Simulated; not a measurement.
```cif
data_ta4co
_symmetry_space_group_name_H-M 'P 1'
_symmetry_Int_Tables_number 1
_cell_length_a 4.6810
_cell_length_b 3.3100
_cell_length_c 25.9986
_cell_angle_alpha 90.000
_cell_angle_beta 90.000
_cell_angle_gamma 90.000
_cell_volume 402.83
loop_
_atom_site_label
_atom_site_type_symbol
_atom_site_fract_x
_atom_site_fract_y
_atom_site_fract_z
_atom_site_occupancy
Ta1 Ta 0.00000 0.00000 0.32694 1
Ta2 Ta 0.50000 0.50000 0.32694 1
Ta3 Ta 0.00000 0.50000 0.41697 1
Ta4 Ta 0.50000 0.00000 0.41697 1
Ta5 Ta 0.00000 0.00000 0.50657 1
Ta6 Ta 0.50000 0.50000 0.50657 1
Ta7 Ta 0.00000 0.50000 0.59787 1
Ta8 Ta 0.50000 0.00000 0.59787 1
Co9 Co 0.00000 0.00000 0.66810 1
Co10 Co 0.50000 0.50000 0.66810 1
_calc_subject 'Simulated STM of Co monolayer on Ta(110), started ferromagnetic'
_calc_method 'plane-wave DFT, PBE, built-in PAW; Tersoff-Hamann images (and 3 further levels or steps)'
_calc_program 'unnamed code'
_calc_settings_of_one_run 'cutoff 420 eV, 14×18×1 k-mesh, Fermi-Dirac occupations, smearing width 0.05 eV, collinear spin, surface Co monolayer on Ta(110), started ferromagnetic, biases (-0.05, -0.4, -1.2, 0.05, 0.4, 1.2) V, heights (3.5) Å, PAW set soft 2, starting moments 0 0 0 0 0 0 0 0 3 3 μB'
_calc_cost '6 runs, 23 min in all on 4 threads of Arm Neoverse V1, shared host (the runs of this entry)'
_calc_notes 'The run is spin-polarised, with a total moment of 2.80 μB a cell (absolute 3.46). The program’s warnings: xc potential rough in thin density. Windows of 0.1 eV or less hold few states of the mesh, so their images are sensitive to sampling. The in-plane cell was held at the value typed in, not relaxed. Spin-orbit coupling is left out, which matters for the bands of elements this heavy.'
_calc_work_function '3.99 eV'
_calc_filled_states_sample_bias_minus_0p05_v_setpoint_the_mean_density_at_3p5_a 'corrugation 0.025 Å, highest over Co'
_calc_filled_states_sample_bias_minus_0p4_v_setpoint_the_mean_density_at_3p5_a 'corrugation 0.021 Å, highest 0.9 Å off the nearest upper atom (Co)'
_calc_filled_states_sample_bias_minus_1p2_v_setpoint_the_mean_density_at_3p5_a 'corrugation 0.015 Å, highest 1.3 Å off the nearest upper atom (Co)'
_calc_empty_states_sample_bias_plus_0p05_v_setpoint_the_mean_density_at_3p5_a 'corrugation 0.059 Å, highest over Co'
_calc_empty_states_sample_bias_plus_0p4_v_setpoint_the_mean_density_at_3p5_a 'corrugation 0.067 Å, highest over Co'
_calc_empty_states_sample_bias_plus_1p2_v_setpoint_the_mean_density_at_3p5_a 'corrugation 0.034 Å, highest over Co'
```

[Logs are printed without paths, hosts, clocks, repeated set-up lines and the standing remarks that a program may print on its own settings, such as how far it seeks lower states.]

[Hosts, paths, dates, database ids (printed as entryN), source tags and the programs' standing remarks are cut or masked in the printed files.]
